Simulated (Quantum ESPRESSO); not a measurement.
# The valence band of H2CClF as photoemission sees it

Aim: the valence spectrum of H2CClF from He I to hard X-rays, and which orbitals make each feature.

Calculated with Quantum ESPRESSO 7.5; DFT, PBEsol, plane waves, ultrasoft GBRV pseudopotentials, scalar-relativistic, in the first sound run; inputs show where later runs differ.

### Step 1. Starting point

The structure is monoclinic, space group P2_1 (No. 4). Conventional cell: a = 5.021 Å, b = 4.148 Å, c = 6.768 Å, α = 90.00°, β = 108.21°, γ = 90.00°. Nearest to Cl lie 1 C at 1.79 Å. F has 1 C at 1.37 Å nearest. Nearest to C lie 2 H at 1.08 to 1.10 Å and 1 F at 1.37 Å and 1 Cl at 1.79 Å. H has 1 C at 1.08 Å nearest. Nearest to H lie 1 C at 1.10 Å. Farther neighbours and most contacts between anions are not listed.

### Step 2. The base run: self-consistent run

First the self-consistent run; potential, DOS and bands follow from it in later steps.

Contents of scf.in:

```
&control
  calculation = 'scf'
  prefix = 'pes'
  outdir = './tmp'
  pseudo_dir = './pp'
  tprnfor = .true.
  tstress = .true.
/
&system
  ibrav = 0
  nat = 10
  ntyp = 4
  ecutwfc = 40.0
  ecutrho = 200.0
  occupations = 'smearing'
  nbnd = 44
  smearing = 'fd'
  degauss = 0.00147
/
&electrons
  conv_thr = 6e-08
  mixing_beta = 0.5
  electron_maxstep = 120
/
ATOMIC_SPECIES
Cl 35.4500 cl_pbesol_v1.4.uspp.F.UPF
F 18.9984 f_pbesol_v1.4.uspp.F.UPF
C 12.0110 c_pbesol_v1.2.uspp.F.UPF
H 1.0080 h_pbesol_v1.4.uspp.F.UPF
CELL_PARAMETERS angstrom
 5.020600000 0.000000000 0.000000000
 0.000000000 4.147700000 0.000000000
 -2.114318825 0.000000000 6.428846371
ATOMIC_POSITIONS crystal
Cl 0.830100000 0.506100000 0.633900000
Cl 0.169900000 0.006100000 0.366100000
F 0.737200000 0.457500000 0.986000000
F 0.262800000 0.957500000 0.014000000
C 0.649400000 0.639800000 0.808400000
C 0.350600000 0.139800000 0.191600000
H 0.428000000 0.606000000 0.735000000
H 0.572000000 0.106000000 0.265000000
H 0.708000000 0.891100000 0.850000000
H 0.292000000 0.391100000 0.150000000
K_POINTS automatic
6 6 4 0 0 0
```

Command:

```
$ OMP_NUM_THREADS=1 mpirun -n 4 pw.x -nk 4 -in scf.in > scf.out
```

Output:

```text
Program PWSCF v.7.5 starts

     This program is part of the open-source Quantum ESPRESSO suite
     for quantum simulation of materials; please cite
         "P. Giannozzi et al., J. Phys.:Condens. Matter 21 395502 (2009);
         "P. Giannozzi et al., J. Phys.:Condens. Matter 29 465901 (2017);
         "P. Giannozzi et al., J. Chem. Phys. 152 154105 (2020);
          URL
     in publications or presentations arising from this work. More details at

     Parallel version (MPI & OpenMP), running on       4 processor cores
     Number of MPI processes:                 4
     Threads/MPI process:                     1

     MPI processes distributed on     1 nodes
     75000 MiB available memory on the printing compute node when the environment starts

     Current dimensions of program PWSCF are:
     Max number of different atomic species (ntypx) = 10
     Max number of k-points (npk) =  40000
     Max angular momentum in pseudopotentials (lmaxx) =  4
     Message from routine setup:
     using ibrav=0 with symmetry is DISCOURAGED, use correct ibrav instead

     K-points division:     npool     =       4
     Subspace diagonalization in iterative solution of the eigenvalue problem:
     a serial algorithm will be used

     G-vector sticks info
     --------------------
     sticks:   dense  smooth     PW     G-vecs:    dense   smooth      PW
     Sum        1185     941    289                43175    30859    5149

     Using Slab Decomposition

     bravais-lattice index     =            0
     lattice parameter (alat)  =       9.4876  a.u.
     unit-cell volume          =     903.4260 (a.u.)^3
     number of atoms/cell      =           10
     number of atomic types    =            4
     number of electrons       =        40.00
     number of Kohn-Sham states=           44
     kinetic-energy cutoff     =      40.0000  Ry
     charge density cutoff     =     200.0000  Ry
     scf convergence threshold =      6.0E-08
     mixing beta               =       0.5000
     number of iterations used =            8  plain     mixing
     Exchange-correlation= SLA  PW   PSX  PSC
                           (   1   4  10   8   0   0   0)

     celldm(1)=   9.487559  celldm(2)=   0.000000  celldm(3)=   0.000000
     celldm(4)=   0.000000  celldm(5)=   0.000000  celldm(6)=   0.000000

     crystal axes: (cart. coord. in units of alat)
               a(1) = (   1.000000   0.000000   0.000000 )
               a(2) = (   0.000000   0.826136   0.000000 )
               a(3) = (  -0.421129   0.000000   1.280494 )

     reciprocal axes: (cart. coord. in units 2 pi/alat)
               b(1) = (  1.000000 -0.000000  0.328880 )
               b(2) = (  0.000000  1.210454 -0.000000 )
               b(3) = (  0.000000  0.000000  0.780949 )

     PseudoPot. # 1 for Cl read from file:
     ./pp/cl_pbesol_v1.4.uspp.F.UPF
     Pseudo is Ultrasoft + core correction, Zval =  7.0
     Generated by new atomic code, or converted to UPF format
     Using radial grid of  909 points,  6 beta functions with:
                l(1) =   0
                l(2) =   0
                l(3) =   1
                l(4) =   1
                l(5) =   2
                l(6) =   2
     Q(r) pseudized with  8 coefficients,  rinner =    1.300   1.300   1.300
                                                       1.300   1.300

     PseudoPot. # 2 for F  read from file:
     ./pp/f_pbesol_v1.4.uspp.F.UPF
     Pseudo is Ultrasoft, Zval =  7.0
     Generated by new atomic code, or converted to UPF format
     Using radial grid of  799 points,  4 beta functions with:
                l(1) =   0
                l(2) =   0
                l(3) =   1
                l(4) =   1
     Q(r) pseudized with  8 coefficients,  rinner =    0.950   0.950   0.950

     PseudoPot. # 3 for C  read from file:
     ./pp/c_pbesol_v1.2.uspp.F.UPF
     Pseudo is Ultrasoft + core correction, Zval =  4.0
     Generated by new atomic code, or converted to UPF format
     Using radial grid of  721 points,  4 beta functions with:
                l(1) =   0
                l(2) =   0
                l(3) =   1
                l(4) =   1
     Q(r) pseudized with  8 coefficients,  rinner =    1.100   1.100   1.100

     PseudoPot. # 4 for H  read from file:
     ./pp/h_pbesol_v1.4.uspp.F.UPF
     Pseudo is Ultrasoft, Zval =  1.0
     Generated by new atomic code, or converted to UPF format
     Using radial grid of  615 points,  2 beta functions with:
                l(1) =   0
                l(2) =   0
     Q(r) pseudized with  8 coefficients,  rinner =    0.700

     atomic species   valence    mass     pseudopotential
     Cl                7.00    35.45000     Cl( 1.00)
     F                 7.00    18.99840     F ( 1.00)
     C                 4.00    12.01100     C ( 1.00)
     H                 1.00     1.00800     H ( 1.00)

      2 Sym. Ops. (no inversion) found ( 1 have fractional translation)

   Cartesian axes

     site n.     atom                  positions (alat units)
         1        Cl     tau(   1) = (   0.5631465   0.4181076   0.8117049  )
         2        Cl     tau(   2) = (   0.0157248   0.0050394   0.4687887  )
         3        F      tau(   3) = (   0.3219671   0.3779574   1.2625667  )
         4        F      tau(   4) = (   0.2569042   0.7910255   0.0179269  )
         5        C      tau(   5) = (   0.3089595   0.5285620   1.0351511  )
         6        C      tau(   6) = (   0.2699117   0.1154939   0.2453426  )
         7        H      tau(   7) = (   0.1184704   0.5006386   0.9411628  )
         8        H      tau(   8) = (   0.4604009   0.0875704   0.3393308  )
         9        H      tau(   9) = (   0.3500406   0.7361701   1.0884196  )
        10        H      tau(  10) = (   0.2288307   0.3231019   0.1920740  )

     number of k points=    56  Fermi-Dirac smearing, width (Ry)=  0.0015
                       cart. coord. in units 2pi/alat
        k(    1) = (   0.0000000   0.0000000   0.0000000), wk =   0.0138889
        k(    2) = (   0.0000000   0.0000000   0.1952372), wk =   0.0277778
        k(    3) = (   0.0000000   0.0000000  -0.3904744), wk =   0.0138889
        k(    4) = (   0.0000000   0.2017423   0.0000000), wk =   0.0277778
        k(    5) = (   0.0000000   0.2017423   0.1952372), wk =   0.0555556
        k(    6) = (   0.0000000   0.2017423  -0.3904744), wk =   0.0277778
        k(    7) = (   0.0000000   0.4034847   0.0000000), wk =   0.0277778
        k(    8) = (   0.0000000   0.4034847   0.1952372), wk =   0.0555556
        k(    9) = (   0.0000000   0.4034847  -0.3904744), wk =   0.0277778
[...]
15.7552  16.5059  16.7272  17.4377

          k = 0.0000 0.4035-0.3905 (  3868 PWs)   bands (ev):

[...]
15.9984  16.0127  17.1084  17.3021

          k = 0.0000-0.6052 0.0000 (  3876 PWs)   bands (ev):

[...]
16.1671  16.1671  17.1341  17.1341

          k = 0.0000-0.6052 0.1952 (  3872 PWs)   bands (ev):

[...]
16.2492  16.2492  16.7462  16.7462

          k = 0.0000-0.6052-0.3905 (  3872 PWs)   bands (ev):

[...]
16.0404  16.0404  16.7263  16.7264

          k = 0.1667 0.0000 0.0548 (  3852 PWs)   bands (ev):

[...]
15.6927  15.9589  16.5528  16.9776

          k = 0.1667 0.0000 0.2501 (  3845 PWs)   bands (ev):

[...]
15.8412  16.1953  16.7857  17.2698

          k = 0.1667 0.0000-0.3357 (  3869 PWs)   bands (ev):

[...]
15.7690  16.1378  17.0697  17.4050

          k = 0.1667 0.0000-0.1404 (  3872 PWs)   bands (ev):

[...]
15.9208  16.2098  16.8151  17.1751

          k = 0.1667 0.2017 0.0548 (  3860 PWs)   bands (ev):

[...]
k = 0.1667 0.2017 0.2501 (  3854 PWs)   bands (ev):

[...]
k = 0.1667 0.2017-0.3357 (  3861 PWs)   bands (ev):

[...]
k = 0.1667 0.2017-0.1404 (  3859 PWs)   bands (ev):

[...]
k = 0.1667 0.4035 0.0548 (  3861 PWs)   bands (ev):

[...]
k = 0.1667 0.4035 0.2501 (  3861 PWs)   bands (ev):

[...]
k = 0.1667 0.4035-0.3357 (  3870 PWs)   bands (ev):

[...]
k = 0.1667 0.4035-0.1404 (  3870 PWs)   bands (ev):

[...]
k = 0.1667-0.6052 0.0548 (  3874 PWs)   bands (ev):

[...]
k = 0.1667-0.6052 0.2501 (  3866 PWs)   bands (ev):

[...]
k = 0.1667-0.6052-0.3357 (  3868 PWs)   bands (ev):

[...]
k = 0.1667-0.6052-0.1404 (  3864 PWs)   bands (ev):

[...]
k = 0.3333 0.0000 0.1096 (  3833 PWs)   bands (ev):

[...]
k = 0.3333 0.0000 0.3049 (  3833 PWs)   bands (ev):

[...]
k = 0.3333 0.0000-0.2808 (  3854 PWs)   bands (ev):

[...]
k = 0.3333 0.0000-0.0856 (  3879 PWs)   bands (ev):

[...]
k = 0.3333 0.2017 0.1096 (  3847 PWs)   bands (ev):

[...]
k = 0.3333 0.2017 0.3049 (  3860 PWs)   bands (ev):

[...]
k = 0.3333 0.2017-0.2808 (  3855 PWs)   bands (ev):

[...]
k = 0.3333 0.2017-0.0856 (  3852 PWs)   bands (ev):

[...]
k = 0.3333 0.4035 0.1096 (  3857 PWs)   bands (ev):

[...]
k = 0.3333 0.4035 0.3049 (  3871 PWs)   bands (ev):

[...]
k = 0.3333 0.4035-0.2808 (  3864 PWs)   bands (ev):

[...]
k = 0.3333 0.4035-0.0856 (  3863 PWs)   bands (ev):

[...]
k = 0.3333-0.6052 0.1096 (  3876 PWs)   bands (ev):

[...]
k = 0.3333-0.6052 0.3049 (  3868 PWs)   bands (ev):

[...]
k = 0.3333-0.6052-0.2808 (  3870 PWs)   bands (ev):

[...]
k = 0.3333-0.6052-0.0856 (  3864 PWs)   bands (ev):

[...]
k =-0.5000 0.0000-0.1644 (  3820 PWs)   bands (ev):

[...]
k =-0.5000 0.0000 0.0308 (  3829 PWs)   bands (ev):

[...]
k =-0.5000 0.0000-0.5549 (  3854 PWs)   bands (ev):

[...]
k =-0.5000 0.2017-0.1644 (  3834 PWs)   bands (ev):

[...]
k =-0.5000 0.2017 0.0308 (  3845 PWs)   bands (ev):

[...]
16.0445  16.5101  16.8626  17.1660

          k =-0.5000 0.2017-0.5549 (  3860 PWs)   bands (ev):

[...]
16.0563  16.0689  16.7511  16.9985

          k =-0.5000 0.4035-0.1644 (  3866 PWs)   bands (ev):

[...]
15.9941  16.0361  16.7932  17.0565

          k =-0.5000 0.4035 0.0308 (  3857 PWs)   bands (ev):

[...]
16.0415  16.3984  16.8458  17.1127

          k =-0.5000 0.4035-0.5549 (  3862 PWs)   bands (ev):

[...]
16.3110  16.4192  16.7264  17.3009

          k =-0.5000-0.6052-0.1644 (  3860 PWs)   bands (ev):

[...]
15.9981  15.9981  16.8477  16.8478

          k =-0.5000-0.6052 0.0308 (  3856 PWs)   bands (ev):

[...]
-1.4571  -1.4571  -0.6464  -0.6464   5.8164   5.8164   6.9916   6.9916
     8.9013   8.9013   9.1570   9.1570  10.1114  10.1114  11.5115  11.5115
    12.6111  12.6111  13.5994  13.5994  14.6787  14.6787  15.3521  15.3521
    15.9821  15.9821  16.9556  16.9557

          k =-0.5000-0.6052-0.5549 (  3860 PWs)   bands (ev):

   -24.3612 -24.3612 -15.0618 -15.0618 -10.5017 -10.5017  -6.6521  -6.6521
    -6.5055  -6.5055  -5.5064  -5.5064  -2.7455  -2.7455  -2.5705  -2.5705
    -1.4269  -1.4269  -0.6494  -0.6494   5.8103   5.8103   7.1209   7.1209
     8.9283   8.9283   9.2839   9.2839   9.8172   9.8172  11.5469  11.5469
    12.5783  12.5783  13.3717  13.3717  14.6380  14.6380  15.3168  15.3168
    15.9610  15.9610  17.1118  17.1118

     the Fermi energy is     1.9681 ev

!    total energy              =    -191.10275098 Ry
     estimated scf accuracy    <       0.00000002 Ry
     smearing contrib. (-TS)   =       0.00000000 Ry
     internal energy E=F+TS    =    -191.10275098 Ry

     The total energy is F=E-TS. E is the sum of the following terms:
     one-electron contribution =    -116.48047352 Ry
     hartree contribution      =      73.13989049 Ry
     xc contribution           =     -46.86470500 Ry
     ewald contribution        =    -100.89746296 Ry

     convergence has been achieved in   8 iterations

     negative rho (up, down):  3.000E-02 0.000E+00

     Forces acting on atoms (cartesian axes, Ry/au):

     atom    1 type  1   force =    -0.00682253    0.00400790    0.00183214
     atom    2 type  1   force =     0.00682253    0.00400790   -0.00183214
     atom    3 type  2   force =    -0.00244664   -0.00884125    0.01004657
     atom    4 type  2   force =     0.00244664   -0.00884125   -0.01004657
     atom    5 type  3   force =     0.03987623    0.00122506    0.00664082
     atom    6 type  3   force =    -0.03987623    0.00122506   -0.00664082
     atom    7 type  4   force =    -0.03281163   -0.00654243   -0.01895094
     atom    8 type  4   force =     0.03281163   -0.00654243    0.01895094
     atom    9 type  4   force =     0.00354405    0.01015072   -0.00210711
     atom   10 type  4   force =    -0.00354405    0.01015072    0.00210711

     Total force =     0.083491     Total SCF correction =     0.000090

     Computing stress (Cartesian axis) and pressure

     negative rho (up, down):  3.000E-02 0.000E+00
          total   stress  (Ry/bohr**3)                   (kbar)     P=       13.09
   0.00010034   0.00000000   0.00009079           14.76        0.00       13.36
   0.00000000   0.00007867   0.00000000            0.00       11.57        0.00
   0.00009079   0.00000000   0.00008791           13.36        0.00       12.93

     XML data file, charge density, pseudopotentials, collected wavefunctions

     Called by init_run:

     Called by electrons:

     Called by c_bands:

     Called by *egterg:

     Called by h_psi:
                                        0.00s GPU  (     580 calls)

     General routines

     Parallel routines

=------------------------------------------------------------------------------=
   JOB DONE.
=------------------------------------------------------------------------------=
```

Elapsed: 37 s, on 4 MPI ranks of Arm Neoverse V1, shared host.

This step gave:

```yaml
free_energy: -2600.0854 eV
fermi_energy: 1.968 eV
pressure: 1.309 GPa
gap_on_the_k_mesh: 5.926 eV
```

At this level the gap is 5.93 eV on the k-mesh of the self-consistent run, which can miss the band edges.

(Part 1 of 12 ends here.)

[Logs are printed without paths, hosts, clocks, repeated set-up lines and the standing remarks that a program may print on its own settings, such as how far it seeks lower states.]

[Hosts, paths, dates, database ids (printed as entryN), source tags and the programs' standing remarks are cut or masked in the printed files.]

[Maps of the electrostatic potential energy from the unnamed code leave out the sawtooth potential of an applied field or a dipole correction, so their vacuum need not be flat; work functions include it.]

[Peak lists hold at most the 14 tallest peaks of each spectrum; further lines can be left out.]
